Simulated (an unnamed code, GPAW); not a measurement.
# Ballistic transport through a carbon nanotube (4, 4); a Co atom over a ring, cheap and dear, part 2 of 4

How well does a carbon nanotube (4, 4); a Co atom over a ring conduct at low bias, and how far do basis and functional move the answer?

GPAW 26.7.0 and the unnamed code; GPAW LCAO, PAW setups; Landauer transmission from Green's functions with principal layers (ASE), zero bias.

So far: Starting point; Plane waves, PBE; GPAW, szp.

## Step 3: GPAW, szp (continued)

Transmission of the three most open eigenchannels against energy, zero at the Fermi level:

| energy (eV) | channel 1 up | channel 2 up | channel 3 up | channel 1 down | channel 2 down | channel 3 down |
| --- | --- | --- | --- | --- | --- | --- |
| -2.0000 | 0.997 | 0.996 | 0.149 | 0.999 | 0.956 | 0.448 |
| -1.7500 | 0.976 | 2.3e-7 | 2.2e-7 | 0.996 | 1.2e-6 | 5.2e-8 |
| -1.5000 | 0.990 | 0.976 | 8.1e-12 | 0.988 | 0.713 | 6.6e-12 |
| -1.2500 | 0.987 | 0.967 | 0 | 0.929 | 0.787 | 0 |
| -1.0000 | 0.989 | 0.963 | 0 | 0.861 | 0.168 | 0 |
| -0.7500 | 0.990 | 0.965 | 0 | 0.874 | 0.664 | 0 |
| -0.5000 | 0.991 | 0.967 | 0 | 0.880 | 0.839 | 0 |
| -0.2500 | 0.994 | 0.970 | 0 | 0.870 | 0.859 | 0 |
| 0.0000 | 0.996 | 0.975 | 0 | 0.865 | 0.413 | 0 |
| 0.2500 | 0.998 | 0.979 | 0 | 0.998 | 0.711 | 0 |
| 0.5000 | 0.993 | 0.981 | 1.2e-12 | 0.988 | 0.0162 | 3.2e-11 |
| 0.7500 | 0.982 | 0.840 | 2.8e-10 | 0.985 | 0.847 | 1.9e-10 |
| 1.0000 | 0.978 | 0.956 | 0.910 | 0.989 | 0.979 | 0.929 |
| 1.2500 | 0.999 | 0.994 | 0.973 | 0.999 | 0.991 | 0.976 |
| 1.5000 | 0.999 | 0.998 | 0.997 | 0.999 | 0.998 | 0.997 |
| 1.7500 | 0.999 | 0.999 | 0.998 | 0.999 | 0.999 | 0.998 |
| 2.0000 | 0.999 | 0.999 | 0.999 | 0.999 | 0.999 | 0.999 |

Site moment by element, in μB:

| element | atoms | mean | spread (r.m.s.) | least | largest |
| --- | --- | --- | --- | --- | --- |
| C | 192 | 0.00 | 0.00 | 0.00 | 0.00 |
| Co | 1 | 1.47 | 0.00 | 1.47 | 1.47 |

The atoms farthest from the mean of their element:

| atom | x, y, z (Å) | site moment (μB) |
| --- | --- | --- |
| C91 | 4.79, 8.63, 14.14 | 0.00 |
| C100 | 5.36, 9.06, 15.37 | 0.00 |
| C85 | 6.71, 9.42, 12.91 | 0.00 |
| C83 | 5.36, 9.06, 12.91 | 0.00 |
| C102 | 6.71, 9.42, 15.37 | 0.00 |
| C96 | 8.63, 8.63, 14.14 | 0.00 |
| C74 | 4.79, 8.63, 11.68 | 0.00 |
| C108 | 4.79, 8.63, 16.60 | 0.00 |

Couplings past the next layer reach 4.5e-15 eV, small enough to drop; the matrix elements of the cell's first layer differ from the bulk lead's by up to 0.032 eV. That layer keeps its own values in the calculation, and only beyond it is the lead taken as perfect.

## Step 4: GPAW, sz, basis sz(dzp)

The minimal basis is the cheapest rung: no second zeta and no polarisation.

Contents of run.py:

```python
import json
import numpy as np
from ase import Atoms
from ase.transport.calculators import TransportCalculator
from gpaw import GPAW, FermiDirac
from gpaw.lcao.tools import get_lcao_hamiltonian
from scipy.linalg import eigh

# The junction with lead layers at both ends, along the third cell vector
device = Atoms(
    ['C', 'C', 'C', 'C', 'C', 'C', 'C', 'C', 'C', 'C', 'C', 'C', 'C', 'C', 'C', 'C', 'C', 'C', 'C', 'C', 'C', 'C', 'C', 'C', 'C', 'C', 'C', 'C', 'C', 'C', 'C', 'C', 'C', 'C', 'C', 'C', 'C', 'C', 'C', 'C', 'C', 'C', 'C', 'C', 'C', 'C', 'C', 'C', 'C', 'C', 'C', 'C', 'C', 'C', 'C', 'C', 'C', 'C', 'C', 'C', 'C', 'C', 'C', 'C', 'C', 'C', 'C', 'C', 'C', 'C', 'C', 'C', 'C', 'C', 'C', 'C', 'C', 'C', 'C', 'C', 'C', 'C', 'C', 'C', 'C', 'C', 'C', 'C', 'C', 'C', 'C', 'Co', 'C', 'C', 'C', 'C', 'C', 'C', 'C', 'C', 'C', 'C', 'C', 'C', 'C', 'C', 'C', 'C', 'C', 'C', 'C', 'C', 'C', 'C', 'C', 'C', 'C', 'C', 'C', 'C', 'C', 'C', 'C', 'C', 'C', 'C', 'C', 'C', 'C', 'C', 'C', 'C', 'C', 'C', 'C', 'C', 'C', 'C', 'C', 'C', 'C', 'C', 'C', 'C', 'C', 'C', 'C', 'C', 'C', 'C', 'C', 'C', 'C', 'C', 'C', 'C', 'C', 'C', 'C', 'C', 'C', 'C', 'C', 'C', 'C', 'C', 'C', 'C', 'C', 'C', 'C', 'C', 'C', 'C', 'C', 'C', 'C', 'C', 'C', 'C', 'C', 'C', 'C', 'C', 'C', 'C', 'C', 'C', 'C', 'C', 'C', 'C', 'C'],
    positions=[
        [4.00000, 6.71200, 0.61488],
        [4.36334, 5.35600, 0.61488],
        [5.35600, 9.06066, 0.61488],
        [6.71200, 9.42400, 0.61488],
        [6.71200, 4.00000, 0.61488],
        [8.06800, 4.36334, 0.61488],
        [9.06066, 8.06800, 0.61488],
        [9.42400, 6.71200, 0.61488],
        [4.09241, 7.41392, 1.84463],
        [4.79433, 8.62967, 1.84463],
        [4.79433, 4.79433, 1.84463],
        [6.01008, 4.09241, 1.84463],
        [7.41392, 9.33159, 1.84463],
        [8.62967, 8.62967, 1.84463],
        [8.62967, 4.79433, 1.84463],
        [9.33159, 6.01008, 1.84463],
        [4.00000, 6.71200, 3.07439],
        [4.36334, 5.35600, 3.07439],
        [5.35600, 9.06066, 3.07439],
        [6.71200, 9.42400, 3.07439],
        [6.71200, 4.00000, 3.07439],
        [8.06800, 4.36334, 3.07439],
        [9.06066, 8.06800, 3.07439],
        [9.42400, 6.71200, 3.07439],
        [4.09241, 7.41392, 4.30415],
        [4.79433, 8.62967, 4.30415],
        [4.79433, 4.79433, 4.30415],
        [6.01008, 4.09241, 4.30415],
        [7.41392, 9.33159, 4.30415],
        [8.62967, 8.62967, 4.30415],
[... 157 atom lines left out ...]
        [4.79433, 4.79433, 28.89927],
        [6.01008, 4.09241, 28.89927],
        [7.41392, 9.33159, 28.89927],
        [8.62967, 8.62967, 28.89927],
        [8.62967, 4.79433, 28.89927],
        [9.33159, 6.01008, 28.89927]],
    cell=[[13.424, 0.0, 0.0], [0.0, 13.424, 0.0], [0.0, 0.0, 29.51415]],
    pbc=True,
    magmoms=[0.0, 0.0, 0.0, 0.0, 0.0, 0.0, 0.0, 0.0, 0.0, 0.0, 0.0, 0.0, 0.0, 0.0, 0.0, 0.0, 0.0, 0.0, 0.0, 0.0, 0.0, 0.0, 0.0, 0.0, 0.0, 0.0, 0.0, 0.0, 0.0, 0.0, 0.0, 0.0, 0.0, 0.0, 0.0, 0.0, 0.0, 0.0, 0.0, 0.0, 0.0, 0.0, 0.0, 0.0, 0.0, 0.0, 0.0, 0.0, 0.0, 0.0, 0.0, 0.0, 0.0, 0.0, 0.0, 0.0, 0.0, 0.0, 0.0, 0.0, 0.0, 0.0, 0.0, 0.0, 0.0, 0.0, 0.0, 0.0, 0.0, 0.0, 0.0, 0.0, 0.0, 0.0, 0.0, 0.0, 0.0, 0.0, 0.0, 0.0, 0.5, 0.0, 0.5, 0.0, 0.0, 0.0, 0.0, 0.0, 0.0, 0.0, 0.0, 2.0, 0.0, 0.0, 0.0, 0.0, 0.0, 0.0, 0.0, 0.5, 0.0, 0.5, 0.0, 0.0, 0.0, 0.0, 0.0, 0.0, 0.0, 0.0, 0.5, 0.0, 0.0, 0.0, 0.0, 0.0, 0.0, 0.0, 0.0, 0.0, 0.0, 0.0, 0.0, 0.0, 0.0, 0.0, 0.0, 0.0, 0.0, 0.0, 0.0, 0.0, 0.0, 0.0, 0.0, 0.0, 0.0, 0.0, 0.0, 0.0, 0.0, 0.0, 0.0, 0.0, 0.0, 0.0, 0.0, 0.0, 0.0, 0.0, 0.0, 0.0, 0.0, 0.0, 0.0, 0.0, 0.0, 0.0, 0.0, 0.0, 0.0, 0.0, 0.0, 0.0, 0.0, 0.0, 0.0, 0.0, 0.0, 0.0, 0.0, 0.0, 0.0, 0.0, 0.0, 0.0, 0.0, 0.0, 0.0, 0.0, 0.0, 0.0, 0.0, 0.0, 0.0, 0.0, 0.0, 0.0, 0.0, 0.0, 0.0, 0.0, 0.0])

# One principal layer of the lead: the first 48 atoms of the device
lead = Atoms(
    ['C', 'C', 'C', 'C', 'C', 'C', 'C', 'C', 'C', 'C', 'C', 'C', 'C', 'C', 'C', 'C', 'C', 'C', 'C', 'C', 'C', 'C', 'C', 'C', 'C', 'C', 'C', 'C', 'C', 'C', 'C', 'C', 'C', 'C', 'C', 'C', 'C', 'C', 'C', 'C', 'C', 'C', 'C', 'C', 'C', 'C', 'C', 'C'],
    positions=[
        [4.00000, 6.71200, 0.61488],
        [4.36334, 5.35600, 0.61488],
        [5.35600, 9.06066, 0.61488],
        [6.71200, 9.42400, 0.61488],
        [6.71200, 4.00000, 0.61488],
        [8.06800, 4.36334, 0.61488],
        [9.06066, 8.06800, 0.61488],
        [9.42400, 6.71200, 0.61488],
        [4.09241, 7.41392, 1.84463],
        [4.79433, 8.62967, 1.84463],
        [4.79433, 4.79433, 1.84463],
        [6.01008, 4.09241, 1.84463],
        [7.41392, 9.33159, 1.84463],
        [8.62967, 8.62967, 1.84463],
        [8.62967, 4.79433, 1.84463],
        [9.33159, 6.01008, 1.84463],
        [4.00000, 6.71200, 3.07439],
        [4.36334, 5.35600, 3.07439],
        [5.35600, 9.06066, 3.07439],
        [6.71200, 9.42400, 3.07439],
        [6.71200, 4.00000, 3.07439],
        [8.06800, 4.36334, 3.07439],
        [9.06066, 8.06800, 3.07439],
        [9.42400, 6.71200, 3.07439],
        [4.09241, 7.41392, 4.30415],
        [4.79433, 8.62967, 4.30415],
        [4.79433, 4.79433, 4.30415],
        [6.01008, 4.09241, 4.30415],
        [7.41392, 9.33159, 4.30415],
        [8.62967, 8.62967, 4.30415],
        [8.62967, 4.79433, 4.30415],
        [9.33159, 6.01008, 4.30415],
        [4.00000, 6.71200, 5.53390],
        [4.36334, 5.35600, 5.53390],
        [5.35600, 9.06066, 5.53390],
        [6.71200, 9.42400, 5.53390],
        [6.71200, 4.00000, 5.53390],
        [8.06800, 4.36334, 5.53390],
        [9.06066, 8.06800, 5.53390],
        [9.42400, 6.71200, 5.53390],
        [4.09241, 7.41392, 6.76366],
        [4.79433, 8.62967, 6.76366],
        [4.79433, 4.79433, 6.76366],
        [6.01008, 4.09241, 6.76366],
        [7.41392, 9.33159, 6.76366],
        [8.62967, 8.62967, 6.76366],
        [8.62967, 4.79433, 6.76366],
        [9.33159, 6.01008, 6.76366]],
    cell=[[13.424, 0.0, 0.0], [0.0, 13.424, 0.0], [0.0, 0.0, 7.37854]],
    pbc=True,
    magmoms=[0.0, 0.0, 0.0, 0.0, 0.0, 0.0, 0.0, 0.0, 0.0, 0.0, 0.0, 0.0, 0.0, 0.0, 0.0, 0.0, 0.0, 0.0, 0.0, 0.0, 0.0, 0.0, 0.0, 0.0, 0.0, 0.0, 0.0, 0.0, 0.0, 0.0, 0.0, 0.0, 0.0, 0.0, 0.0, 0.0, 0.0, 0.0, 0.0, 0.0, 0.0, 0.0, 0.0, 0.0, 0.0, 0.0, 0.0, 0.0])

settings = dict(mode='lcao', basis='sz(dzp)', xc='PBE', h=0.18,
                occupations=FermiDirac(0.1), maxiter=250,
                mixer=dict(beta=0.05, nmaxold=8, weight=100.0),
                convergence=dict(density=0.0001))
energies = np.arange(-2, 2 + 1e-9, 0.05)
eta = 0.0001
n1, n2 = 1, 1
# k and -k transmit alike, so half of the mesh across the current serves
mesh = [(i, j) for i in range(n1) for j in range(n2) if (i, j) <= (-i % n1, -j % n2)]
weights = np.array([1 if (i, j) == (-i % n1, -j % n2) else 2 for i, j in mesh]) / (n1 * n2)


def ground_state(atoms, size, txt):
    atoms.calc = GPAW(kpts={'size': size, 'gamma': True}, symmetry={'tolerance': 1e-3}, txt=txt, **settings)
    atoms.get_potential_energy()
    return atoms.calc.get_fermi_level()


def blocks(atoms, fermi, points, nz, cells):
    """H - E_F S and S between cell 0 and the cells above it, at each point across the current."""
    kz = np.arange(nz) / nz
    calc = atoms.calc.fixed_density(kpts=[(*k, z) for k in points for z in kz], symmetry='off', txt=None)
    H, S = get_lcao_hamiltonian(calc)
    H = (H - fermi * S).reshape(len(H), len(points), nz, *S.shape[1:])
    S = S.reshape(H.shape[1:])
    phases = [np.exp(-2j * np.pi * kz * R) / nz for R in cells]
    return [(np.einsum('skzij,z->ksij', H, p), np.einsum('kzij,z->kij', S, p)) for p in phases]


def pair(a, b):
    return np.block([[a, b], [b.T.conj(), a]])


def count_channels(h, s, cells, nk=240):
    """Half the number of times that the lead's bands cross each energy, unfolded to its shortest repeat."""
    b = len(h) // cells
    bands = []
    for k in (np.arange(nk + 1) + 0.5) / nk:
        hk, sk = h[:b, :b].copy(), s[:b, :b].copy()
        for R in range(1, cells):
            phase, block = np.exp(2j * np.pi * k * R), slice(R * b, (R + 1) * b)
            hk += h[:b, block] * phase + (h[:b, block] * phase).T.conj()
            sk += s[:b, block] * phase + (s[:b, block] * phase).T.conj()
        w, u = eigh(sk)
        x = u[:, w > 1e-5] / w[w > 1e-5]**0.5  # drop near-dependent combinations
        bands.append(np.r_[eigh(x.T.conj() @ hk @ x, eigvals_only=True), [1e9] * (w <= 1e-5).sum()])
    below = np.array(bands)[:, :, None] < energies
    return (below[1:] != below[:-1]).sum((0, 1)) / 2


fermi_lead = ground_state(lead, (1, 1, 15), 'lead.txt')
fermi_device = ground_state(device, (1, 1, 3), 'device.txt')
T, channels, eigen, tail, misfit, shifts = [], [], [], 0.0, 0.0, []
for first in range(0, len(mesh), 1):
    points = [(i / n1, j / n2) for i, j in mesh[first:first + 1]]
    (H0k, S0k), (H1k, S1k), (H2k, _) = blocks(lead, fermi_lead, points, 5, range(3))
    [(Hk, Sk)] = blocks(device, fermi_device, points, 2, [0])
    tail = max(tail, abs(H2k).max())
    for H0, S0, H1, S1, H, S in zip(H0k, S0k, H1k, S1k, Hk, Sk):
        n = len(S0)
        # Shift the lead onto the potential of the device's first layer
        shift = ((H[:, 0, 0] - H0[:, 0, 0]) / S0[0, 0]).real.mean()
        shifts.append(shift)
        misfit = max(misfit, abs(H[:, :n, :n] - H0 - shift * S0).max())
        Tk, Ck, Ek = [], [], []
        for s in range(len(H)):
            t = s % len(H0)  # a lead without moments serves both spins
            h1, s1 = pair(H0[t] + shift * S0, H1[t] + shift * S1), pair(S0, S1)
            leads = dict(h1=h1, s1=s1, energies=energies, eta=eta, eta1=eta, eta2=eta)
            calc = TransportCalculator(h=H[s], s=S, eigenchannels=3, **leads)
            Tk.append(calc.get_transmission())
            Ek.append(np.sort(calc.eigenchannels_ne, axis=0)[::-1])
            Ck.append(count_channels(h1, s1, 6))
        T.append(Tk)
        channels.append(Ck)
        eigen.append(Ek)
T, channels = np.array(T), np.array(channels)
mean, open_channels = np.einsum('kse,k->se', T, weights), np.einsum('kse,k->se', channels, weights)

print(f'basis functions: device {len(S)}, principal layer {n}')
print(f'Fermi level: lead {fermi_lead:.4f} eV, device {fermi_device:.4f} eV; lead shifted by {np.mean(shifts):.4f} eV')
print(f'largest coupling past the next layer {tail:.2e} eV, largest misfit of the first layer {misfit:.3f} eV')
print('  E-E_F (eV)   ' + 'T up        T down      channels up  channels down')
for e, t, c in zip(energies, mean.T, open_channels.T):
    print(f'{e:10.3f}  ', *[f'{x:11.4e}' for x in t], *[f'{x:9.4f}' for x in c])

kT = 8.617333e-5 * 500
fine = np.linspace(energies[0], energies[-1], 4001)
both = np.exp(np.interp(fine, energies, np.log(np.maximum(mean.sum(0) * 2 / len(mean), 1e-30))))
fermi = lambda mu: 1 / (1 + np.exp(np.clip((fine - mu) / kT, -200, 200)))
slope = fermi(0) * (1 - fermi(0)) / kT
G = np.trapezoid(both * slope, fine) / 2
seebeck = -np.trapezoid(both * slope * fine, fine) / (2 * G * 500) * 1e6
print(f'conductance at 500 K: {G:.5g} G0 a cell; thermopower {seebeck:.4g} uV/K')
bias = [0.1, 0.2, 0.5, 1.0, 1.5, 2.0]
current = [38.74 * np.trapezoid(both * (fermi(V / 2) - fermi(-V / 2)), fine) for V in bias]
for V, I in zip(bias, current):
    print(f'current from the zero-bias T(E) at {V} V: {I:.5g} uA')
zero = abs(energies).argmin()
json.dump(dict(energies=energies.tolist(), T=mean.tolist(), channels=open_channels.tolist(), G=G, seebeck=seebeck,
               bias=bias, current=current, tail=tail, misfit=misfit, shift=np.mean(shifts), n_device=len(S), n_lead=n,
               fermi=[fermi_lead, fermi_device], energy=device.get_potential_energy(),
               moments=device.get_magnetic_moments().tolist(), mesh=mesh, weights=weights.tolist(),
               T_k=T[:, :, zero].tolist(), eigen=np.array(eigen[0]).tolist()), open('result.json', 'w'))
```

Run with:

```sh
$ OMP_NUM_THREADS=1 OPENBLAS_NUM_THREADS=1 python run.py
```

Log:

```text
basis functions: device 774, principal layer 192
Fermi level: lead -3.4217 eV, device -3.0965 eV; lead shifted by -0.0176 eV
largest coupling past the next layer 3.58e-15 eV, largest misfit of the first layer 0.050 eV
  E-E_F (eV)   T up        T down      [channel counts left out]
    -2.000    3.2295e+00  2.5923e+00
    -1.950    2.9720e+00  2.6765e+00
    -1.900    2.9602e+00  2.3027e+00
    -1.850    2.0307e+00  2.0096e+00
    -1.800    9.4157e-01  9.9499e-01
    -1.750    1.9049e+00  1.5687e+00
    -1.700    1.9321e+00  1.6571e+00
    -1.650    1.9322e+00  1.6775e+00
    -1.600    1.9310e+00  1.6917e+00
    -1.550    1.9320e+00  1.7051e+00
    -1.500    1.9346e+00  1.7163e+00
    -1.450    1.9376e+00  1.7227e+00
    -1.400    1.9404e+00  1.7216e+00
    -1.350    1.9426e+00  1.7093e+00
    -1.300    1.9442e+00  1.6798e+00
    -1.250    1.9458e+00  1.6223e+00
[...]
1.650    6.6790e+00  6.2375e+00
     1.700    6.7066e+00  6.2743e+00
     1.750    6.7262e+00  6.3033e+00
     1.800    6.7377e+00  6.3242e+00
     1.850    6.7439e+00  6.3400e+00
     1.900    6.7465e+00  6.3523e+00
     1.950    6.7460e+00  6.3622e+00
     2.000    6.7419e+00  6.3699e+00
conductance at 500 K: 1.7972 G0 a cell; thermopower 4.849 uV/K
current from the zero-bias T(E) at 0.1 V: 13.901 uA
current from the zero-bias T(E) at 0.2 V: 27.679 uA
current from the zero-bias T(E) at 0.5 V: 68.804 uA
current from the zero-bias T(E) at 1.0 V: 139.09 uA
current from the zero-bias T(E) at 1.5 V: 204.4 uA
current from the zero-bias T(E) at 2.0 V: 263.79 uA
```

Numbers from this step:

| Item | Value |
| --- | --- |
| conductance | 1.797 G₀ |
| thermopower | 4.849 μV/K |
| largest coupling past the next principal layer | 3.58e-15 eV |
| largest misfit of the first principal layer | 0.04959 eV |
| shift that aligns the lead | -0.01758 eV |
| basis functions of the junction | 774 |
| basis functions of a principal layer | 192 |
| transmission at the Fermi level, spin up | 1.974 |
| transmission at the Fermi level, spin down | 1.675 |

Each spin. Transmission, zone mean against energy, zero at the Fermi level:

| energy (eV) | T, spin up | T, spin down |
| --- | --- | --- |
| -2.00 | 3.23 | 2.59 |
| -1.90 | 2.96 | 2.30 |
| -1.80 | 0.942 | 0.995 |
| -1.70 | 1.93 | 1.66 |
| -1.55 | 1.93 | 1.71 |
| -1.45 | 1.94 | 1.72 |
| -1.35 | 1.94 | 1.71 |
| -1.25 | 1.95 | 1.62 |
| -1.15 | 1.95 | 1.12 |
| -1.05 | 1.95 | 0.879 |
| -0.90 | 1.95 | 1.27 |
| -0.80 | 1.95 | 1.51 |
| -0.70 | 1.96 | 1.62 |
| -0.60 | 1.96 | 1.69 |
| -0.50 | 1.96 | 1.72 |
| -0.40 | 1.96 | 1.74 |
| -0.25 | 1.97 | 1.75 |
| -0.15 | 1.97 | 1.74 |
| -0.05 | 1.97 | 1.71 |
| 0.00 | 1.97 | 1.67 |
| 0.05 | 1.97 | 1.60 |
| 0.15 | 1.98 | 0.999 |
| 0.25 | 1.98 | 1.68 |
| 0.40 | 1.97 | 1.69 |
| 0.50 | 1.95 | 1.47 |
| 0.60 | 1.91 | 1.02 |
| 0.70 | 1.82 | 1.28 |
| 0.80 | 1.62 | 1.59 |
| 0.90 | 1.28 | 1.60 |
| 1.05 | 0.976 | 1.27 |
| 1.15 | 1.06 | 0.988 |
| 1.25 | 1.21 | 1.05 |
| 1.35 | 1.12 | 1.00 |
| 1.45 | 5.96 | 5.44 |
| 1.55 | 6.58 | 6.11 |
| 1.70 | 6.71 | 6.27 |
| 1.80 | 6.74 | 6.32 |
| 1.90 | 6.75 | 6.35 |
| 2.00 | 6.74 | 6.37 |

Not self-consistent under bias; the bias window is split evenly. The current through one cell, from the zero-bias transmission by bias:

| bias (V) | current through one cell, from the zero-bias transmission (μA) |
| --- | --- |
| 0.100 | 13.9 |
| 0.200 | 27.7 |
| 0.500 | 68.8 |
| 1.000 | 139 |
| 1.500 | 204 |
| 2.000 | 264 |

Transmission of the three most open eigenchannels against energy, zero at the Fermi level:

| energy (eV) | channel 1 up | channel 2 up | channel 3 up | channel 1 down | channel 2 down | channel 3 down |
| --- | --- | --- | --- | --- | --- | --- |
| -2.000 | 0.947 | 0.927 | 0.745 | 0.998 | 0.963 | 0.259 |
| -1.800 | 0.942 | 2.1e-5 | 1.8e-5 | 0.995 | 8.5e-7 | 1.9e-7 |
| -1.600 | 0.985 | 0.946 | 1.3e-11 | 0.986 | 0.706 | 1.5e-11 |
| -1.400 | 0.990 | 0.951 | 0 | 0.950 | 0.772 | 0 |
| -1.200 | 0.991 | 0.955 | 0 | 0.830 | 0.683 | 0 |
| -1.000 | 0.992 | 0.958 | 0 | 0.854 | 0.0391 | 0 |
| -0.800 | 0.993 | 0.962 | 0 | 0.866 | 0.643 | 0 |
| -0.600 | 0.994 | 0.964 | 0 | 0.875 | 0.810 | 0 |
| -0.400 | 0.996 | 0.967 | 0 | 0.878 | 0.861 | 0 |
| -0.200 | 0.997 | 0.971 | 0 | 0.880 | 0.867 | 0 |
| 0.000 | 0.999 | 0.975 | 0 | 0.884 | 0.791 | 0 |
| 0.200 | 0.997 | 0.978 | 0 | 0.912 | 0.345 | 0 |
| 0.400 | 0.987 | 0.979 | 0 | 0.996 | 0.695 | 0 |
| 0.600 | 0.980 | 0.931 | 0 | 0.984 | 0.0333 | 1.7e-12 |
| 0.800 | 0.979 | 0.638 | 0 | 0.979 | 0.606 | 0 |
| 1.000 | 0.977 | 0.0313 | 2.7e-11 | 0.976 | 0.456 | 1.3e-11 |
| 1.200 | 0.958 | 0.211 | 2.2e-9 | 0.961 | 0.0107 | 9.2e-9 |
| 1.400 | 0.987 | 0.945 | 0.689 | 0.998 | 0.693 | 0.671 |
| 1.600 | 0.999 | 0.988 | 0.986 | 0.999 | 0.986 | 0.986 |
| 1.800 | 0.999 | 0.998 | 0.997 | 0.999 | 0.998 | 0.997 |
| 2.000 | 0.999 | 0.999 | 0.998 | 0.999 | 0.999 | 0.998 |

Site moment by element, in μB:

| element | atoms | mean | spread (r.m.s.) | least | largest |
| --- | --- | --- | --- | --- | --- |
| C | 192 | 0.00 | 0.00 | -0.01 | 0.01 |
| Co | 1 | 1.68 | 0.00 | 1.68 | 1.68 |

The atoms farthest from the mean of their element:

| atom | x, y, z (Å) | site moment (μB) |
| --- | --- | --- |
| C91 | 4.79, 8.63, 14.14 | 0.01 |
| C100 | 5.36, 9.06, 15.37 | -0.01 |
| C83 | 5.36, 9.06, 12.91 | -0.01 |
| C96 | 8.63, 8.63, 14.14 | 0.00 |
| C102 | 6.71, 9.42, 15.37 | 0.00 |
| C85 | 6.71, 9.42, 12.91 | 0.00 |
| C74 | 4.79, 8.63, 11.68 | 0.00 |
| C108 | 4.79, 8.63, 16.60 | 0.00 |

At the Fermi level the transmission is 1.97 (T, spin up) and 1.67 (T, spin down). The current reaches 264 μA at 2 V, close to what the ratio of current to bias at 0.1 V would give.

(Part 2 of 4 ends here.)

[Logs are printed without paths, hosts, clocks, repeated set-up lines and the standing remarks that a program may print on its own settings, such as how far it seeks lower states.]

[Hosts, paths, dates, database ids (printed as entryN), source tags and the programs' standing remarks are cut or masked in the printed files.]
